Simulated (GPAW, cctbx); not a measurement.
## Reading charge transfer from structure factors

(GaN)1(AlN)1, P-4m2 (no. 115), a = 3.1872 Å, b = 3.1872 Å, c = 4.5026 Å, α = 90.00°, β = 90.00°, γ = 90.00°.

```csv
atom,mult.,x,y,z
Ga1,1,0,0,0
Al1,1,1/2,1/2,1/2
N1,2,1/2,0,0.2650
```

The cell is a (GaN)1(AlN)1 superlattice along [001] of the zinc-blende type, started at the mean lattice constant and relaxed freely, with no substrate.

Absolute values of the static structure factors of the conventional cell from DFT (PBE, GPAW) against free spherical atoms, in electrons:

```
hkl  d (Å)  free atoms  crystal
001  4.503       16.18    16.03
100  3.187       16.59    16.52
101  2.601       35.71    35.92
110  2.254       24.52    23.98
002  2.251       24.67    24.14
111  2.015       15.41    15.49
102  1.839       14.22    14.25
200  1.594       34.79    34.85
112  1.593       34.67    34.73
201  1.502       12.27    12.28
```

**Question.** Which way does charge move, and which reflections show it best?

Project each element's phase sum on the total phase. |F| rises if density moves to atoms that scatter in phase and falls if it moves to atoms that scatter against it; the rule is for low angles, since changes of shape take over beyond. Where all elements are in phase the terms compete, and the compactness of the donor's and the acceptor's density matters too.

| hkl | Ga in phase | Al in phase | N in phase | change (e) | (%) |
| --- | --- | --- | --- | --- | --- |
| 001 | +1.0 | -1.0 | -0.2 | -0.15 | -0.9 |
| 100 | +1.0 | -1.0 | 0.0 | -0.06 | -0.4 |
| 101 | +1.0 | +1.0 | +0.5 | +0.20 | +0.6 |
| 110 | +1.0 | +1.0 | -2.0 | -0.54 | -2.2 |
| 002 | +1.0 | +1.0 | -2.0 | -0.52 | -2.1 |
| 111 | +1.0 | -1.0 | +0.2 | +0.07 | +0.5 |
| 102 | +1.0 | -1.0 | 0.0 | +0.03 | +0.2 |
| 200 | +1.0 | +1.0 | +2.0 | +0.07 | +0.2 |

Low-angle reflections that set elements apart and change by more than 0.05 e: 001, 100, 101, 110, 002 and 111 (102 hardly moves and tells little). The signs fit a gain of density on N and a loss on Ga and Al, apart from 101. The best witness is 110, -2.2 %, where N enters with -2.0. The real-space density agrees: Voronoi charges Ga +0.47, Al +0.42, N -0.45 e. The shortest bond, Al–N, has Δρ = +0.18 e/Å³ at its midpoint, on a slope that rises towards one atom.

Wall times of the underlying runs (AlGaN2), on shared hosts:

| program | run | level | atoms | k-mesh | cutoff | hardware | wall time |
| --- | --- | --- | --- | --- | --- | --- | --- |
| GPAW | relaxation | PBE | 4 | 7×7×5 | 900 eV | 4 MPI ranks of Intel Xeon 6975P-C (Granite Rapids) | 22 s |
| GPAW | SCF and density | PBE | 4 | 8×8×6 | 550 eV | 4 MPI ranks of Intel Xeon 6975P-C (Granite Rapids) | 5.7 s |
| cctbx | structure factors | – | – | – | – | 1 thread of Intel Xeon 6975P-C (Granite Rapids) | 0.19 s |

Each time is that of one step. Some steps read the files of earlier runs, which need not all be listed here.

[Outputs are excerpts: Python notices, other lines and further rows are left out; steps that failed or that the build refused (PBEsol, TPSS) are not shown.]

[Logs are printed without paths, hosts, clocks, repeated set-up lines and the standing remarks that a program may print on its own settings, such as how far it seeks lower states.]
